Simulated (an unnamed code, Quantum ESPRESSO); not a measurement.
# Nb2COS MXene, 1 layer in a field-effect set-up, part 3 of 7

How rigid are the bands of Nb2COS MXene, 1 layer under field-effect doping?

Quantum ESPRESSO 7.5; plane-wave DFT, PBE, GBRV ultrasoft pseudopotentials; geometry by the unnamed code with PAW datasets.

So far. Step 3 (Self-consistent run: neutral sheet, no gate): The run needed 25 iterations to bring the estimated error under 1e-07 Ry.

### Step 6. Bands along a path: neutral sheet, no gate

A bands run reads the converged density and follows the path given under K_POINTS.

The input, g0.bands.in:

```
&control
  prefix = 'g0.bands'
  outdir = './out'
  pseudo_dir = './pseudo'
  calculation = 'bands'
  tefield = .true.
  dipfield = .true.
/
&system
  ibrav = 0
  nat = 5
  ntyp = 4
  ecutwfc = 40
  ecutrho = 200
  occupations = 'smearing'
  smearing = 'fd'
  degauss = 0.004
  edir = 3
  emaxpos = 0.199998
  eopreg = 0.01
  eamp = 0.0
  nbnd = 27
/
&electrons
  conv_thr = 1e-07
  mixing_beta = 0.4
  electron_maxstep = 120
  mixing_mode = 'local-TF'
/
ATOMIC_SPECIES
  S   32.0600  s_pbe_v1.4.uspp.F.UPF
  Nb  92.9064  nb_pbe_v1.uspp.F.UPF
  C   12.0110  c_pbe_v1.2.uspp.F.UPF
  O   15.9990  o_pbe_v1.2.uspp.F.UPF
CELL_PARAMETERS angstrom
  3.19789447489774 -0.00000000000000 0.00000000000000
  -1.59894723744887 2.76945785388334 -0.00000000000000
  0.00000000000000 -0.00000000000000 27.35869525870000
ATOMIC_POSITIONS crystal
  S   0.333333333333 0.666666666667 0.405591227373
  Nb  0.666666666667 0.333333333333 0.466423228398
  C   0.000000000000 -0.000000000000 0.511495276994
  Nb  0.333333333333 0.666666666667 0.556587719802
  O   0.666666666667 0.333333333333 0.594606865733
K_POINTS crystal_b
4
  0.0000000000 0.0000000000 0.0000000000 14
  0.5000000000 0.0000000000 0.0000000000 14
  0.3333333333 0.3333333333 0.0000000000 14
  0.0000000000 0.0000000000 0.0000000000 1
```

On the command line:

```bash
$ cp -r out/g0.save out/g0.bands.save
$ cp out/g0.xml out/g0.bands.xml
$ OMP_NUM_THREADS=1 mpirun -n 4 pw.x -nk 4 -in g0.bands.in > g0.bands.out
```

The log of the run:

```text
[banner, memory and clock lines left out]
Program PWSCF v.7.5 starts

          URL

     Presently no symmetry can be used with electric field

     Atomic positions and unit cell read from directory:
     ./out/g0.bands.save/

     G-vector sticks info

     bravais-lattice index     =            0
     lattice parameter (alat)  =       6.0431  a.u.
     unit-cell volume          =    1635.1247 (a.u.)^3
     number of atoms/cell      =            5
     number of atomic types    =            4
     number of electrons       =        42.00
     number of Kohn-Sham states=           27
     kinetic-energy cutoff     =      40.0000  Ry
     charge density cutoff     =     200.0000  Ry
     Exchange-correlation= SLA  PW   PBE  PBE
                           (   1   4   3   4   0   0   0)

     celldm(1)=   6.043145  celldm(2)=   0.000000  celldm(3)=   0.000000
     celldm(4)=   0.000000  celldm(5)=   0.000000  celldm(6)=   0.000000

     crystal axes: (cart. coord. in units of alat)
               a(1) = (   1.000000  -0.000000   0.000000 )
               a(2) = (  -0.500000   0.866025  -0.000000 )
               a(3) = (   0.000000  -0.000000   8.555221 )

     reciprocal axes: (cart. coord. in units 2 pi/alat)
               b(1) = (  1.000000  0.577350  0.000000 )
               b(2) = (  0.000000  1.154701  0.000000 )
               b(3) = (  0.000000  0.000000  0.116888 )

     PseudoPot. # 1 for S  read from file:
     ./pseudo/s_pbe_v1.4.uspp.F.UPF
     Pseudo is Ultrasoft + core correction, Zval =  6.0
     Generated by new atomic code, or converted to UPF format
     Using radial grid of  907 points,  6 beta functions with:
                l(1) =   0
                l(2) =   0
                l(3) =   1
                l(4) =   1
                l(5) =   2
                l(6) =   2
     Q(r) pseudized with  8 coefficients,  rinner =    1.300   1.300   1.300
                                                       1.300   1.300

     PseudoPot. # 2 for Nb read from file:
     ./pseudo/nb_pbe_v1.uspp.F.UPF
     Pseudo is Ultrasoft + core correction, Zval = 13.0
     Generated by new atomic code, or converted to UPF format
     Using radial grid of  887 points,  6 beta functions with:
                l(1) =   0
                l(2) =   0
                l(3) =   1
                l(4) =   1
                l(5) =   2
                l(6) =   2
     Q(r) pseudized with  6 coefficients,  rinner =    1.000   1.000   1.000
                                                       1.000   1.000

     PseudoPot. # 3 for C  read from file:
     ./pseudo/c_pbe_v1.2.uspp.F.UPF
     Pseudo is Ultrasoft + core correction, Zval =  4.0
     Generated by new atomic code, or converted to UPF format
     Using radial grid of  721 points,  4 beta functions with:
                l(1) =   0
                l(2) =   0
                l(3) =   1
                l(4) =   1
     Q(r) pseudized with  8 coefficients,  rinner =    1.100   1.100   1.100

     PseudoPot. # 4 for O  read from file:
     ./pseudo/o_pbe_v1.2.uspp.F.UPF
     Pseudo is Ultrasoft + core correction, Zval =  6.0
     Generated by new atomic code, or converted to UPF format
     Using radial grid of  737 points,  5 beta functions with:
                l(1) =   0
                l(2) =   0
                l(3) =   1
                l(4) =   1
                l(5) =   2
     Q(r) pseudized with  8 coefficients,  rinner =    0.900   0.900   0.900
                                                       0.900   0.900

     atomic species   valence    mass     pseudopotential
     S                 6.00    32.06000     S ( 1.00)
     Nb               13.00    92.90640     Nb( 1.00)
     C                 4.00    12.01100     C ( 1.00)
     O                 6.00    15.99900     O ( 1.00)

     No symmetry found

   Cartesian axes

     site n.     atom                  positions (alat units)
         1        S      tau(   1) = (  -0.0000000   0.5773503   3.4699227  )
         2        Nb     tau(   2) = (   0.5000000   0.2886751   3.9903540  )
         3        C      tau(   3) = (   0.0000000  -0.0000000   4.3759553  )
         4        Nb     tau(   4) = (  -0.0000000   0.5773503   4.7617312  )
         5        O      tau(   5) = (   0.5000000   0.2886751   5.0869934  )

     number of k points=    43  Fermi-Dirac smearing, width (Ry)=  0.0040
                       cart. coord. in units 2pi/alat
        k(    1) = (   0.0000000   0.0000000   0.0000000), wk =   0.0465116
        k(    2) = (   0.0357143   0.0206197   0.0000000), wk =   0.0465116
        k(    3) = (   0.0714286   0.0412393   0.0000000), wk =   0.0465116
        k(    4) = (   0.1071429   0.0618590   0.0000000), wk =   0.0465116
        k(    5) = (   0.1428571   0.0824786   0.0000000), wk =   0.0465116
        k(    6) = (   0.1785714   0.1030983   0.0000000), wk =   0.0465116
        k(    7) = (   0.2142857   0.1237179   0.0000000), wk =   0.0465116
        k(    8) = (   0.2500000   0.1443376   0.0000000), wk =   0.0465116
        k(    9) = (   0.2857143   0.1649572   0.0000000), wk =   0.0465116
        k(   10) = (   0.3214286   0.1855769   0.0000000), wk =   0.0465116
        k(   11) = (   0.3571429   0.2061965   0.0000000), wk =   0.0465116
        k(   12) = (   0.3928571   0.2268162   0.0000000), wk =   0.0465116
        k(   13) = (   0.4285714   0.2474358   0.0000000), wk =   0.0465116
        k(   14) = (   0.4642857   0.2680555   0.0000000), wk =   0.0465116
        k(   15) = (   0.5000000   0.2886751   0.0000000), wk =   0.0465116
        k(   16) = (   0.4880952   0.3092948   0.0000000), wk =   0.0465116
        k(   17) = (   0.4761905   0.3299144   0.0000000), wk =   0.0465116
        k(   18) = (   0.4642857   0.3505341   0.0000000), wk =   0.0465116
        k(   19) = (   0.4523810   0.3711537   0.0000000), wk =   0.0465116
        k(   20) = (   0.4404762   0.3917734   0.0000000), wk =   0.0465116
        k(   21) = (   0.4285714   0.4123930   0.0000000), wk =   0.0465116
        k(   22) = (   0.4166667   0.4330127   0.0000000), wk =   0.0465116
        k(   23) = (   0.4047619   0.4536324   0.0000000), wk =   0.0465116
        k(   24) = (   0.3928571   0.4742520   0.0000000), wk =   0.0465116
        k(   25) = (   0.3809524   0.4948717   0.0000000), wk =   0.0465116
        k(   26) = (   0.3690476   0.5154913   0.0000000), wk =   0.0465116
        k(   27) = (   0.3571429   0.5361110   0.0000000), wk =   0.0465116
        k(   28) = (   0.3452381   0.5567306   0.0000000), wk =   0.0465116
        k(   29) = (   0.3333333   0.5773503   0.0000000), wk =   0.0465116
        k(   30) = (   0.3095238   0.5361110   0.0000000), wk =   0.0465116
[...]
2.5506   2.8842   3.4409

          k = 0.4524 0.3712 0.0000 (  7006 PWs)   bands (ev):

   -56.3884 -55.6256 -32.8909 -32.5047 -32.4325 -32.0478 -31.7023 -31.6980
   -18.7217 -12.5633 -11.1594  -7.0344  -5.8199  -5.2679  -4.6892  -4.6356
    -4.4597  -3.8975  -2.7061  -2.5243  -1.1419   1.1229   1.5108   2.2145
     2.5477   2.8166   3.4421

          k = 0.4405 0.3918 0.0000 (  7012 PWs)   bands (ev):

   -56.3877 -55.6249 -32.8808 -32.5021 -32.4523 -32.0404 -31.7173 -31.6984
   -18.7155 -12.5343 -11.1748  -6.9507  -5.8357  -5.2028  -4.7181  -4.6530
    -4.4470  -3.9136  -2.9046  -2.5984  -0.9944   1.1647   1.4238   2.2366
     2.5491   2.7447   3.4571

          k = 0.4286 0.4124 0.0000 (  7010 PWs)   bands (ev):

   -56.3869 -55.6242 -32.8689 -32.4994 -32.4750 -32.0315 -31.7359 -31.6976
   -18.7087 -12.5010 -11.1921  -6.8512  -5.8451  -5.1394  -4.7857  -4.6634
    -4.4135  -3.9135  -3.1226  -2.6744  -0.8439   1.1915   1.3342   2.2443
     2.5561   2.6762   3.4971

          k = 0.4167 0.4330 0.0000 (  7012 PWs)   bands (ev):

   -56.3860 -55.6234 -32.8550 -32.5044 -32.4925 -32.0212 -31.7566 -31.6967
   -18.7017 -12.4648 -11.2103  -6.7376  -5.8480  -5.0841  -4.8780  -4.6644
    -4.3684  -3.8981  -3.3390  -2.7668  -0.6882   1.1777   1.2677   2.2262
     2.5677   2.6170   3.5726

          k = 0.4048 0.4536 0.0000 (  7042 PWs)   bands (ev):

   -56.3851 -55.6225 -32.8396 -32.5300 -32.4910 -32.0097 -31.7788 -31.6959
   -18.6948 -12.4275 -11.2285  -6.6120  -5.8454  -5.0520  -4.9762  -4.6509
    -4.3195  -3.8711  -3.5439  -2.8751  -0.5267   1.0966   1.2543   2.1810
     2.5633   2.5837   3.6874

          k = 0.3929 0.4743 0.0000 (  7044 PWs)   bands (ev):

   -56.3842 -55.6217 -32.8227 -32.5583 -32.4879 -31.9970 -31.8019 -31.6951
   -18.6884 -12.3907 -11.2455  -6.4769  -5.8390  -5.1167  -5.0072  -4.6166
    -4.2723  -3.8379  -3.7277  -2.9949  -0.3597   0.9946   1.2512   2.1178
     2.5171   2.5955   3.8351

          k = 0.3810 0.4949 0.0000 (  7040 PWs)   bands (ev):

   -56.3834 -55.6210 -32.8049 -32.5867 -32.4850 -31.9834 -31.8251 -31.6944
   -18.6827 -12.3566 -11.2602  -6.3354  -5.8309  -5.2340  -5.0116  -4.5621
    -4.2321  -3.8937  -3.7907  -3.1199  -0.1889   0.8883   1.2450   2.0487
     2.4706   2.6072   4.0005

          k = 0.3690 0.5155 0.0000 (  7042 PWs)   bands (ev):

   -56.3827 -55.6203 -32.7867 -32.6141 -32.4825 -31.9691 -31.8477 -31.6939
   -18.6780 -12.3273 -11.2716  -6.1909  -5.8231  -5.3588  -5.0255  -4.4942
    -4.2074  -4.0139  -3.7510  -3.2420  -0.0184   0.7814   1.2350   1.9838
     2.4261   2.6175   4.1634

          k = 0.3571 0.5361 0.0000 (  7036 PWs)   bands (ev):

   -56.3821 -55.6198 -32.7692 -32.6387 -32.4805 -31.9545 -31.8686 -31.6934
   -18.6746 -12.3047 -11.2793  -6.0486  -5.8171  -5.4863  -5.0423  -4.4216
    -4.2109  -4.0899  -3.7086  -3.3515   0.1447   0.6771   1.2218   1.9313
     2.3878   2.6257   4.2987

          k = 0.3452 0.5567 0.0000 (  7038 PWs)   bands (ev):

   -56.3818 -55.6195 -32.7551 -32.6574 -32.4793 -31.9414 -31.8858 -31.6932
   -18.6725 -12.2904 -11.2832  -5.9183  -5.8124  -5.6092  -5.0550  -4.3549
    -4.2387  -4.1274  -3.6684  -3.4349   0.2838   0.5832   1.2087   1.8971
     2.3610   2.6310   4.3807

          k = 0.3333 0.5774 0.0000 (  7038 PWs)   bands (ev):

   -56.3816 -55.6193 -32.7493 -32.6648 -32.4789 -31.9351 -31.8936 -31.6931
   -18.6718 -12.2856 -11.2842  -5.8518  -5.7995  -5.6851  -5.0596  -4.3201
    -4.2559  -4.1437  -3.6483  -3.4692   0.3497   0.5358   1.2025   1.8851
     2.3510   2.6328   4.4037

          k = 0.3095 0.5361 0.0000 (  7048 PWs)   bands (ev):

   -56.3822 -55.6199 -32.7654 -32.6415 -32.4806 -31.9512 -31.8712 -31.6935
   -18.6746 -12.3051 -11.2842  -6.0016  -5.8224  -5.5202  -5.0424  -4.4268
    -4.2209  -4.0680  -3.7045  -3.3691   0.2102   0.5796   1.2380   1.9300
     2.3965   2.6283   4.3543

          k = 0.2857 0.4949 0.0000 (  7036 PWs)   bands (ev):

   -56.3842 -55.6217 -32.7856 -32.5987 -32.4854 -31.9681 -31.8350 -31.6946
   -18.6827 -12.3614 -11.2962  -6.1495  -5.8296  -5.3715  -5.0022  -4.5867
    -4.1660  -3.9384  -3.7612  -3.1983   0.0295   0.5002   1.3276   2.0154
     2.4894   2.6616   4.2132

          k = 0.2619 0.4536 0.0000 (  7026 PWs)   bands (ev):

   -56.3876 -55.6248 -32.7921 -32.5536 -32.4919 -31.9733 -31.7969 -31.6964
   -18.6956 -12.4501 -11.3335  -6.2043  -5.8322  -5.3039  -4.9530  -4.7012
    -4.1931  -3.7873  -3.7197  -3.0209  -0.1224   0.3246   1.4449   2.0645
     2.4759   2.8044   3.9432

          k = 0.2381 0.4124 0.0000 (  7022 PWs)   bands (ev):

   -56.3925 -55.6293 -32.7810 -32.5211 -32.4891 -31.9649 -31.7596 -31.6987
   -18.7130 -12.5688 -11.3973  -6.1663  -5.8337  -5.3129  -4.9000  -4.7574
    -4.2809  -3.6305  -3.5919  -2.8447  -0.2316   0.1091   1.5683   2.0683
     2.4104   2.8633   3.6019

          k = 0.2143 0.3712 0.0000 (  6978 PWs)   bands (ev):

   -56.3988 -55.6351 -32.7515 -32.5256 -32.4541 -31.9426 -31.7271 -31.6987
   -18.7350 -12.7162 -11.4761  -6.0711  -5.8325  -5.3762  -4.8664  -4.7616
    -4.3268  -3.4873  -3.4394  -2.6587  -0.3118  -0.0957   1.6453   2.0458
     2.3260   2.7810   3.2416

          k = 0.1905 0.3299 0.0000 (  6964 PWs)   bands (ev):

   -56.4062 -55.6419 -32.7050 -32.5408 -32.4143 -31.9070 -31.7164 -31.6803
   -18.7621 -12.8894 -11.5539  -5.9984  -5.8039  -5.4973  -4.7859  -4.7786
    -4.2566  -3.4481  -3.2049  -2.4569  -0.4318  -0.2095   1.6223   2.0095
     2.2101   2.6740   2.8843

          k = 0.1667 0.2887 0.0000 (  6976 PWs)   bands (ev):

   -56.4144 -55.6494 -32.6444 -32.5594 -32.3775 -31.8598 -31.7204 -31.6514
   -18.7946 -13.0810 -11.6181  -6.0214  -5.7472  -5.6404  -4.8473  -4.5867
    -4.0626  -3.4666  -2.9436  -2.2467  -0.5933  -0.2325   1.5118   1.9086
     2.0579   2.5824   2.6453

          k = 0.1429 0.2474 0.0000 (  6976 PWs)   bands (ev):

   -56.4230 -55.6573 -32.5802 -32.5734 -32.3451 -31.8048 -31.7264 -31.6243
   -18.8324 -13.2797 -11.6632  -6.1296  -5.8355  -5.6323  -4.9001  -4.3276
    -3.7667  -3.5250  -2.6792  -2.0406  -0.7294  -0.2243   1.3653   1.6554
     1.9235   2.4191   2.6687

          k = 0.1190 0.2062 0.0000 (  6960 PWs)   bands (ev):

   -56.4314 -55.6650 -32.6005 -32.4984 -32.3177 -31.7536 -31.7253 -31.6009
   -18.8742 -13.4724 -11.6897  -6.2991  -5.9305  -5.6353  -4.8545  -4.1006
    -3.6223  -3.3577  -2.4287  -1.8590  -0.8062  -0.1936   1.1757   1.3748
     1.7671   2.3741   2.7074

          k = 0.0952 0.1650 0.0000 (  6954 PWs)   bands (ev):

   -56.4391 -55.6721 -32.6199 -32.4242 -32.2955 -31.7488 -31.6789 -31.5816
   -18.9173 -13.6471 -11.7014  -6.4852  -5.9845  -5.7089  -4.6929  -3.9895
    -3.6735  -2.9063  -2.1925  -1.7207  -0.8030  -0.1504   0.8713   1.2198
     1.5887   2.3714   2.7401

          k = 0.0714 0.1237 0.0000 (  6952 PWs)   bands (ev):

   -56.4458 -55.6782 -32.6367 -32.3573 -32.2785 -31.7559 -31.6265 -31.5667
   -18.9579 -13.7936 -11.7033  -6.6541  -6.0033  -5.8055  -4.5014  -3.9966
    -3.6500  -2.4936  -1.9452  -1.5950  -0.7297  -0.1412   0.5286   1.1445
     1.3950   2.3660   2.6468

          k = 0.0476 0.0825 0.0000 (  6918 PWs)   bands (ev):

   -56.4508 -55.6828 -32.6497 -32.3038 -32.2665 -31.7627 -31.5843 -31.5561
   -18.9914 -13.9039 -11.7005  -6.7866  -5.9940  -5.8890  -4.4453  -3.9016
    -3.6203  -2.3120  -1.5993  -1.3947  -0.6331  -0.2294   0.1890   1.1133
     1.2233   2.2787   2.6017

          k = 0.0238 0.0412 0.0000 (  6913 PWs)   bands (ev):

   -56.4540 -55.6857 -32.6579 -32.2691 -32.2594 -31.7676 -31.5571 -31.5497
   -19.0136 -13.9723 -11.6972  -6.8707  -5.9729  -5.9433  -4.5065  -3.7047
    -3.6092  -2.3450  -1.1833  -1.1188  -0.5772  -0.4288  -0.1249   1.1030
     1.1247   2.1687   2.6785

          k = 0.0000 0.0000 0.0000 (  6897 PWs)   bands (ev):

   -56.4551 -55.6867 -32.6607 -32.2570 -32.2570 -31.7693 -31.5477 -31.5477
   -19.0214 -13.9955 -11.6958  -6.8995  -5.9620  -5.9620  -4.5409  -3.6073
    -3.6073  -2.3893  -0.9171  -0.9171  -0.6118  -0.6118  -0.2830   1.0991
     1.0991   2.1246   2.7221

     XML data file, pseudopotentials, collected wavefunctions

[key lines of the parts left out:]
Dipole field         -0.0001 Ry au,
```

Read from the output:

```
valence top, on the run's zero       : 0.3497 eV
conduction bottom, on the run's zero : -0.6118 eV
```

Band numbers count within the set of bands kept for display. The electronic bands at the labelled points (eV, zero at the Fermi level; # counts the bands kept):

| point | #7 | #8 | #9 | #10 | #11 | #12 | #13 | #14 |
| --- | --- | --- | --- | --- | --- | --- | --- | --- |
| Γ | -2.24 | -0.76 | -0.76 | -0.46 | -0.46 | -0.13 | 1.25 | 1.25 |
| halfway | -3.48 | -2.20 | -1.68 | -1.35 | 0.69 | 1.17 | 1.49 | 2.37 |
| M | -3.65 | -2.40 | -1.74 | -1.54 | 1.15 | 1.86 | 2.30 | 2.71 |
| halfway | -3.74 | -3.19 | -2.61 | -0.53 | 1.33 | 1.42 | 2.38 | 2.72 |
| K | -3.99 | -3.50 | -3.32 | 0.50 | 0.69 | 1.36 | 2.04 | 2.50 |
| halfway | -3.31 | -2.79 | -2.09 | -0.44 | -0.08 | 1.67 | 2.06 | 2.21 |
| Γ | -2.24 | -0.76 | -0.76 | -0.46 | -0.46 | -0.13 | 1.25 | 1.25 |

By band count these two levels touch or overlap: there is no gap, and they are no band edges.

(Part 3 of 7 ends here.)

[Logs are printed without paths, hosts, clocks, repeated set-up lines and the standing remarks that a program may print on its own settings, such as how far it seeks lower states.]

[Hosts, paths, dates, database ids (printed as entryN), source tags and the programs' standing remarks are cut or masked in the printed files.]

[Maps of the electrostatic potential energy from the unnamed code leave out the sawtooth potential of an applied field or a dipole correction, so their vacuum need not be flat; planar profiles and work functions include it.]
